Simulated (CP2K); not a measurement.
## NEXAFS of succinimide from linear-response TDDFT

Wanted: line positions and strengths at the O K edge of succinimide.

Program: CP2K 2026.2. Level of theory: linear-response TDDFT with core-valence separation, all-electron GAPW. Results are calculated unless marked as measured.

**1. Starting point**

Bond lengths: O1–C2 1.219 Å, C2–C3 1.500 Å, C3–C4 1.522 Å, C4–C5 1.500 Å, C5–O6 1.219 Å, C2–N7 1.354 Å, C5–N7 1.354 Å, C3–H8 1.094 Å, C3–H9 1.094 Å, C4–H10 1.094 Å, C4–H11 1.094 Å, N7–H12 1.007 Å. Angles: O1–C2–C3 125.6°, O1–C2–N7 125.4°, C3–C2–N7 109.0°, C2–C3–C4 104.3°, C2–C3–H8 109.9°, C2–C3–H9 109.9°, C4–C3–H8 111.4°, C4–C3–H9 111.4°, H8–C3–H9 109.7°, C3–C4–C5 104.3°, C3–C4–H10 111.4°, C3–C4–H11 111.4°, C5–C4–H10 109.9°, C5–C4–H11 109.9°.

**2. Geometry**

The start structure is a rough guess, built from the bonding pattern.

Contents of run.inp:

```
&GLOBAL
  PROJECT mol
  RUN_TYPE GEO_OPT
  PRINT_LEVEL LOW
  PREFERRED_DIAG_LIBRARY SCALAPACK
&END GLOBAL
&MOTION
  &GEO_OPT
    OPTIMIZER BFGS
    MAX_ITER 60
    MAX_FORCE 6.0E-4
    MAX_DR 6.0E-3
    RMS_DR 3.0E-3
  &END GEO_OPT
&END MOTION
&FORCE_EVAL
  &DFT
    BASIS_SET_FILE_NAME BASIS_MOLOPT_UZH
    POTENTIAL_FILE_NAME POTENTIAL_UZH
    CHARGE 0
    &MGRID
      CUTOFF 320
      REL_CUTOFF 40
    &END MGRID
    &SCF
      EPS_SCF 1.0E-6
      MAX_SCF 60
    &END SCF
    &XC
      &XC_FUNCTIONAL PBE
      &END XC_FUNCTIONAL
    &END XC
  &END DFT
  &SUBSYS
    &CELL
      ABC 12 12 12
      PERIODIC XYZ
    &END CELL
    &TOPOLOGY
      &CENTER_COORDINATES
      &END CENTER_COORDINATES
    &END TOPOLOGY
    &COORD
      O     2.365200    0.408700    0.696100
      C     1.195900    0.281700    0.374200
      C     0.567400   -0.974700   -0.150900
      C    -0.886800   -0.595600   -0.392000
      C    -0.966700    0.845500    0.015500
      O    -1.969200    1.538700   -0.022800
      N     0.255100    1.254200    0.433600
      H     0.653700   -1.773300    0.591400
      H     1.059800   -1.278400   -1.079100
      H    -1.562900   -1.195400    0.223800
      H    -1.156800   -0.700500   -1.446700
      H     0.445200    2.189200    0.756900
    &END COORD
    &KIND O
      BASIS_SET TZV2P-MOLOPT-PBE-GTH-q6
      POTENTIAL GTH-PBE-q6
    &END KIND
    &KIND C
      BASIS_SET TZV2P-MOLOPT-PBE-GTH-q4
      POTENTIAL GTH-PBE-q4
    &END KIND
    &KIND N
      BASIS_SET TZV2P-MOLOPT-PBE-GTH-q5
      POTENTIAL GTH-PBE-q5
    &END KIND
    &KIND H
      BASIS_SET TZV2P-MOLOPT-PBE-GTH-q1
      POTENTIAL GTH-PBE-q1
    &END KIND
  &END SUBSYS
&END FORCE_EVAL
```

On the command line:

```sh
> OMP_NUM_THREADS=4 cp2k.psmp -i run.inp -o run.out
```

Numbers of over 12 decimals in the logs are rounded to 6 here.

What it wrote:

```text
 [... set-up and first SCF ...]
    16 DIIS/Diag.  0.80E-06    0.7     0.00000053       -67.7451483323 -8.38E-13
  *** SCF run converged in    16 steps ***
  Electronic density on regular grids:        -37.9999999793        0.0000000207
  Core density on regular grids:               37.9999999979       -0.0000000021
  Total charge density on r-space grids:        0.0000000187
  Total charge density g-space grids:           0.0000000187
  Overlap energy of the core charge distribution:               2.14477e-06
[...]
Total charge density on r-space grids:        0.0000000478
  Total charge density g-space grids:           0.0000000478
  Overlap energy of the core charge distribution:               1.92099e-06
  Self energy of the core charge distribution:               -168.289229
  Core Hamiltonian energy:                                     50.249357
  Hartree energy:                                              68.594414
  Exchange-correlation energy:                                -18.306183
  Total energy:                                               -67.751640
 ENERGY| Total FORCE_EVAL ( QS ) energy [hartree]            -67.751640
```

It took 2 min on 4 threads of Arm Neoverse V2, shared host; peak memory 1.1 GiB; 5.1 min of CPU time.

The optimisation converged. Bond lengths (Å): O1–C2 1.219, C2–C3 1.527, C2–N7 1.394, C3–C4 1.537, C4–C5 1.528, C5–O6 1.219, C5–N7 1.393, C–H 1.097, N–H 1.018.

**3. O K edge, PBEh(45%), aug-cc-pVDZ**

One atom of each bonding pattern is excited: O1 (bonded to C), counted 2 times.

Contents of run.inp:

```
&GLOBAL
  PROJECT mol
  RUN_TYPE ENERGY
  PRINT_LEVEL LOW
  PREFERRED_DIAG_LIBRARY SCALAPACK
&END GLOBAL
&FORCE_EVAL
  &DFT
    BASIS_SET_FILE_NAME EMSL_BASIS_SETS
    POTENTIAL_FILE_NAME POTENTIAL
    AUTO_BASIS RI_XAS MEDIUM
    CHARGE 0
    &MGRID
      CUTOFF 300
      REL_CUTOFF 50
      NGRIDS 5
    &END MGRID
    &QS
      METHOD GAPW
    &END QS
    &POISSON
      PERIODIC NONE
      PSOLVER WAVELET
    &END POISSON
    &SCF
      SCF_GUESS ATOMIC
      EPS_SCF 1.0E-07
      MAX_SCF 60
    &END SCF
    &XC
      &XC_FUNCTIONAL
        &HYB_GGA_XC_PBEH
          _BETA 0.45
        &END HYB_GGA_XC_PBEH
      &END XC_FUNCTIONAL
      &HF
        FRACTION 0.45
        &MEMORY
          MAX_MEMORY 6000
        &END MEMORY
      &END HF
    &END XC
    &XAS_TDP
      &DONOR_STATES
        DEFINE_EXCITED BY_INDEX
        ATOM_LIST 1
        STATE_TYPES 1s
        N_SEARCH 7
        LOCALIZE
      &END DONOR_STATES
      TAMM_DANCOFF T
      N_EXCITED 30
      GRID O 150 200
      &KERNEL
        RI_REGION 3
        &XC_FUNCTIONAL
          &HYB_GGA_XC_PBEH
            _BETA 0.45
          &END HYB_GGA_XC_PBEH
        &END XC_FUNCTIONAL
        &EXACT_EXCHANGE
          FRACTION 0.45
        &END EXACT_EXCHANGE
      &END KERNEL
    &END XAS_TDP
    &LOCALIZE
    &END LOCALIZE
  &END DFT
  &SUBSYS
    &CELL
      ABC 13 13 13
      PERIODIC NONE
    &END CELL
    &TOPOLOGY
      &CENTER_COORDINATES
      &END CENTER_COORDINATES
    &END TOPOLOGY
    &COORD
      O     2.404292    0.432335    0.695895
      C     1.240514    0.267486    0.373675
      C     0.565274   -0.997276   -0.150823
      C    -0.902342   -0.609526   -0.390511
      C    -1.004743    0.862573    0.006108
      O    -1.979351    1.593951   -0.020965
      N     0.262474    1.259054    0.428292
      H     0.694950   -1.792940    0.593934
      H     1.090014   -1.324375   -1.057674
      H    -1.613985   -1.183957    0.215856
      H    -1.220323   -0.713757   -1.435758
      H     0.463225    2.206434    0.741970
    &END COORD
    &KIND O
      BASIS_SET aug-cc-pVDZ
      POTENTIAL ALL
    &END KIND
    &KIND C
      BASIS_SET aug-cc-pVDZ
      POTENTIAL ALL
    &END KIND
    &KIND N
      BASIS_SET aug-cc-pVDZ
      POTENTIAL ALL
    &END KIND
    &KIND H
      BASIS_SET aug-cc-pVDZ
      POTENTIAL ALL
    &END KIND
  &END SUBSYS
&END FORCE_EVAL
```

What it wrote:

```text
[banner, memory and clock lines left out]
 [... set-up lines ...]
 [... banner ...]
 TOTAL NUMBERS AND MAXIMUM NUMBERS
  Total number of            - Atomic kinds:                                   4
                             - Atoms:                                         12
                             - Shell sets:                                    81
                             - Shells:                                        88
                             - Primitive Cartesian functions:                154
                             - Cartesian basis functions:                    220
                             - Spherical basis functions:                    206
  Maximum angular momentum of the orbital basis functions:                     2
 SCF PARAMETERS         Density guess:                                    ATOMIC
                        max_scf:                                              60
                        max_scf_history:                                       0
                        max_diis:                                              4
                        eps_scf:                                        1.00E-07
                        eps_scf_history:                                0.00E+00
                        eps_diis:                                       1.00E-01
                        eps_eigval:                                     1.00E-05
                        level_shift [a.u.]:                             0.000000
                        Mixing method:                           DIRECT_P_MIXING
                        No outer SCF
 Extrapolation method: initial_guess
 Number of electrons:                                                         52
 Number of occupied orbitals:                                                 26
 Number of molecular orbitals:                                                26
 Number of orbital functions:                                                206
 Number of independent orbital functions:                                    206
 SCF WAVEFUNCTION OPTIMIZATION
  Step     Update method      Time    Convergence         Total energy    Change
     1 P_Mix/Diag. 0.40E+00   10.2     0.46352420      -362.3552894743 -3.62E+02
     2 P_Mix/Diag. 0.40E+00    1.8     0.25742176      -361.2998600797  1.06E+00
     3 P_Mix/Diag. 0.40E+00    1.8     0.16878645      -360.8226024456  4.77E-01
     4 P_Mix/Diag. 0.40E+00    1.9     0.10822650      -360.5955138394  2.27E-01
     5 P_Mix/Diag. 0.40E+00    1.9     0.06946234      -360.4812904449  1.14E-01
     6 DIIS/Diag.  0.49E-02    1.9     0.05964980      -360.4209391582  6.04E-02
     7 DIIS/Diag.  0.14E-02    1.9     0.00112520      -360.3426523590  7.83E-02
     8 DIIS/Diag.  0.95E-03    1.9     0.00151251      -360.3426600151 -7.66E-06
     9 DIIS/Diag.  0.91E-03    1.8     0.00054733      -360.3426620437 -2.03E-06
    10 DIIS/Diag.  0.35E-03    1.8     0.00030375      -360.3426624642 -4.20E-07
    11 DIIS/Diag.  0.62E-04    1.9     0.00003843      -360.3426626138 -1.50E-07
    12 DIIS/Diag.  0.19E-04    1.8     0.00000877      -360.3426626182 -4.45E-09
    13 DIIS/Diag.  0.91E-05    1.9     0.00000458      -360.3426626184 -2.09E-10
    14 DIIS/Diag.  0.23E-05    1.9     0.00000094      -360.3426626185 -4.68E-11
    15 DIIS/Diag.  0.47E-06    1.9     0.00000029      -360.3426626185 -5.40E-12
    16 DIIS/Diag.  0.31E-06    1.9     0.00000013      -360.3426626185 -8.53E-13
    17 DIIS/Diag.  0.12E-06    1.9     0.00000006      -360.3426626185  8.53E-13
  *** SCF run converged in    17 steps ***
  Electronic density on regular grids:        -38.9772488115       13.0227511885
  Core density on regular grids:               52.0000000000       -0.0000000000
  Hard and soft densities (Lebedev):         -253.4704088229     -240.4476570586
  Total Rho_soft + Rho1_hard - Rho1_soft      -52.0000005758
  Total charge density (r-space):              -0.0000005758
  Total Rho_soft + Rho0_soft (g-space):        -0.0000006680
  Overlap energy of the core charge distribution:               6.4589e-06
  Self energy of the core charge distribution:               -317.123173
  Core Hamiltonian energy:                                    -47.288595
  Hartree energy:                                             109.031556
  Exchange-correlation energy:                                -11.182211
  Hartree-Fock Exchange energy:                               -20.507965
  GAPW| Exc from hard and soft atomic rho1:                   -15.593363
  GAPW| local Eh = 1 center integrals:                        -57.678918
  Total energy:                                              -360.342663
  !===========================================================================!
  !                              XAS TDP                                      !
  !    Starting TDDFPT driven X-rays absorption spectroscopy calculations     !
  !===========================================================================!
  # Create and initialize the XAS_TDP environment
 LOCALIZE| The spread relative to a set of orbitals is computed
 LOCALIZE| Orbitals to be localized: Those with index between          1 and        7
 LOCALIZE| Spread defined by the Berry phase operator
 LOCALIZE| Optimal unitary transformation generated by Jacobi algorithm
  XAS_TDP| Reference calculation: Restricted Closed-Shell Kohn-Sham
  XAS_TDP| Tamm-Dancoff Approximation (TDA): On
  XAS_TDP| Transition Dipole Representation: VELOCITY
  XAS_TDP| EPS_PGF_XAS: 1.0E-05 (= EPS_PGF_ORB)
  XAS_TDP| EPS_FILTER: 1.0E-10
  XAS_TDP| Radial Grid(s) Info: Kind,  na,  nr
                                   O, 150, 200
  XAS_TDP| RI Region's Radius:  3.00 Ang
  XAS_TDP| XC Kernel Functional(s) used for the kernel:
 [... set-up lines ...]
  XAS_TDP| Exact Exchange Kernel: Yes
  EXACT_EXCHANGE| Scale: 0.450
  EXACT_EXCHANGE| Potential : Coulomb
  EXACT_EXCHANGE| EPS_SCREENING: 1.0E-08
  XAS_TDP| Overlap matrix occupation:  1.00
  # Localizing core orbitals for better identification
    Spread Functional     sum_in -w_i ln(|z_in|^2)    sum_in w_i(1-|z_in|^2)
                          sum_in w_i(1-|z_in|^2)/n
    Initial Spread (Berry) :                 6.0170840852        5.7848787252
                                             0.8264112465
    Localization by iterative Jacobi rotation
    Localization  for spin   1 converged in      3 iterations
    Spread Functional     sum_in -w_i ln(|z_in|^2)    sum_in w_i(1-|z_in|^2)
                          sum_in w_i(1-|z_in|^2)/n
    Total Spread (Berry) :                   0.5715139056        0.5709747413
                                             0.0815678202
  # Diagonalize localized MOs wrt the KS matrix in the subspace of each excited
    atom for better donor state identification.
  # Assign the relevant subset of the    7  lowest energy MOs to excited atoms
                    Associated    Associated        Distance to   MO spread (Ang^2)
  Spin  MO index    atom index     atom kind    MO center (Ang)   -w_i ln(|z_ij|^2)
     1         1             1             O          1.302E-04           1.498E-02
  # Integrating the xc kernel on the atomic grids ...
      Excited atom, natoms in RI_REGION:
                 1                    7
  # Computing the RI 3-center Coulomb integrals ...
  # Computing the RI 3-center Exchange integrals for batch    1(/   1) of 1 atoms of kind: O
  # Start of calculations for donor state of type 1s for atom   1 of kind O
    The following localized MO(s) have been associated with the donor state(s)
    based on the overlap with the components of a minimal STO basis:
                                             Spin   MO index     overlap(sum)
                                                1          1          0.99540
    The next best overlap for spin 1 is 0.00000 for MO with index    1
    Mulliken population analysis retricted to the associated MO(s) yields:
                                                  Spin  MO index     charge
                                                     1         1      0.996
    Calculations done:
    First singlet XAS excitation energy (eV):                527.295010
  !===========================================================================!
  !     End of TDDFPT driven X-rays absorption spectroscopy calculations      !
  !===========================================================================!
 ENERGY| Total FORCE_EVAL ( QS ) energy [hartree]           -360.342663
```

The job ended after 45 s (4 threads; peak memory 2.3 GiB).

206 basis functions. The leading line of an atom is its first one with 35 % of the strongest within 2.5 eV of its lowest line over the strength cut. The first lines with a strength over 0.0015, states within 0.01 eV together:

```csv
atom,energy (eV),states,"strength, one atom"
"O1 (bonded to C), 2 alike",527.29,1,0.0388
,531.98,1,0.0022
,533.48,1,0.0018
,534.08,1,0.0057
,534.47,1,0.0018
,534.63,1,0.0031
,535.81,1,0.0016
```

On this uncorrected scale the thresholds (GW2X ionisation energy less its shift, from the run below) lie at O1 533.1 eV; lines above them are discretised continuum.

Broadened with Gaussians of full width 0.5 eV, alike atoms added (oscillator strength per eV; rows of zeros left out):

| E (eV) | sum |
| --- | --- |
| 526.75 | 0.006 |
| 527.00 | 0.056 |
| 527.25 | 0.142 |
| 527.50 | 0.092 |
| 527.75 | 0.015 |
| 528.00 | 0.001 |
| 531.25 | 0.001 |
| 531.50 | 0.001 |
| 531.75 | 0.005 |
| 532.00 | 0.012 |
| 532.25 | 0.011 |
| 532.50 | 0.006 |
| 532.75 | 0.003 |
| 533.00 | 0.005 |
| 533.25 | 0.009 |
| 533.50 | 0.010 |
| 533.75 | 0.010 |
| 534.00 | 0.022 |
| 534.25 | 0.023 |
| 534.50 | 0.022 |
| 534.75 | 0.020 |
| 535.00 | 0.012 |
| 535.25 | 0.005 |
| 535.50 | 0.012 |
| 535.75 | 0.037 |
| 536.00 | 0.042 |
| 536.25 | 0.035 |
| 536.50 | 0.047 |
| 536.75 | 0.059 |
| 537.00 | 0.041 |
| 537.25 | 0.018 |

**4. GW2X correction, O K edge**

Changed: GW2X switched on. The orbitals of the earlier run with this functional and basis are copied in, so most of the SCF is skipped.

run.inp: that of step 3 with these lines changed.

```diff
@@ -25,3 +25,3 @@
     &SCF
-      SCF_GUESS ATOMIC
+      SCF_GUESS RESTART
       EPS_SCF 1.0E-07
@@ -64,2 +64,4 @@
       &END KERNEL
+      &GW2X
+      &END GW2X
     &END XAS_TDP
```

What it wrote:

```text
 [... SCF ...]
 Total energy:                                              -360.342663
 [...]
  # Start of calculations for donor state of type 1s for atom   1 of kind O
    The following localized MO(s) have been associated with the donor state(s)
    based on the overlap with the components of a minimal STO basis:
                                             Spin   MO index     overlap(sum)
                                                1          1          0.99540
    The next best overlap for spin 1 is 0.00000 for MO with index    1
    Mulliken population analysis retricted to the associated MO(s) yields:
                                                  Spin  MO index     charge
                                                     1         1      0.996
    - GW2X correction for donor MO with spin  1 and MO index    1:
                             iteration                convergence (eV)
                                     1                       16.362103
                                     2                        5.162046
                                     3                        0.166285
                                     4                        0.000137
      Final GW2X shift for this donor MO (eV):   4.830133
    Calculations done:
    First singlet XAS excitation energy (eV):                532.125142
    Ionization potentials for XPS (GW2X):                    537.884555
  !===========================================================================!
  !     End of TDDFPT driven X-rays absorption spectroscopy calculations      !
  !===========================================================================!
 ENERGY| Total FORCE_EVAL ( QS ) energy [hartree]           -358.632379
```

It took 16 s on 4 threads; peak memory 2.4 GiB.

The closing ENERGY line (-358.632 Ha) differs from the SCF total energy (-360.343 Ha); it is printed after the GW2X step and isn't used here.

Against PBEh(45%) in aug-cc-pVDZ, the leading line moves by +4.83 eV, to 532.12 eV.

| atom | GW2X shift (eV) | core ionisation energy (eV) | leading line (eV) | term value (eV) |
| --- | --- | --- | --- | --- |
| O1 | 4.83 | 537.88 | 532.12 | 5.76 |

**5. Another functional, O K edge**

Changed: functional from PBEh(45%) to PBE0.

run.inp: that of step 3 with these lines changed.

```diff
@@ -32,3 +32,2 @@
         &HYB_GGA_XC_PBEH
-          _BETA 0.45
         &END HYB_GGA_XC_PBEH
@@ -36,3 +35,3 @@
       &HF
-        FRACTION 0.45
+        FRACTION 0.25
         &MEMORY
@@ -57,3 +56,2 @@
           &HYB_GGA_XC_PBEH
-            _BETA 0.45
           &END HYB_GGA_XC_PBEH
@@ -61,3 +59,3 @@
         &EXACT_EXCHANGE
-          FRACTION 0.45
+          FRACTION 0.25
         &END EXACT_EXCHANGE
```

What it wrote:

```text
 [... SCF ...]
 Total energy:                                              -360.327429
 [...]
  # Start of calculations for donor state of type 1s for atom   1 of kind O
    The following localized MO(s) have been associated with the donor state(s)
    based on the overlap with the components of a minimal STO basis:
                                             Spin   MO index     overlap(sum)
                                                1          1          0.99451
    The next best overlap for spin 1 is 0.00000 for MO with index    1
    Mulliken population analysis retricted to the associated MO(s) yields:
                                                  Spin  MO index     charge
                                                     1         1      0.995
    Calculations done:
    First singlet XAS excitation energy (eV):                519.443350
  !===========================================================================!
  !     End of TDDFPT driven X-rays absorption spectroscopy calculations      !
  !===========================================================================!
 ENERGY| Total FORCE_EVAL ( QS ) energy [hartree]           -360.327429
```

Run time: 45 s. Hardware: 4 threads; peak memory 2.3 GiB; 2.2 min of CPU time.

Against PBEh(45%) in aug-cc-pVDZ, the leading line moves by -7.85 eV, to 519.44 eV; the strength of O1's goes from 0.0388 to 0.0313. The next line of O1 over the strength cut lies 3.44 eV higher, against 4.69.

[end of part 1 of 2]

[Banner, clock and machine lines of the logs are left out without a mark of their own.]

[Logs are printed without paths, hosts, clocks, repeated set-up lines and the standing remarks that a program may print on its own settings, such as how far it seeks lower states.]

[Hosts, paths, dates, database ids (printed as entryN), source tags and the programs' standing remarks are cut or masked in the printed files.]
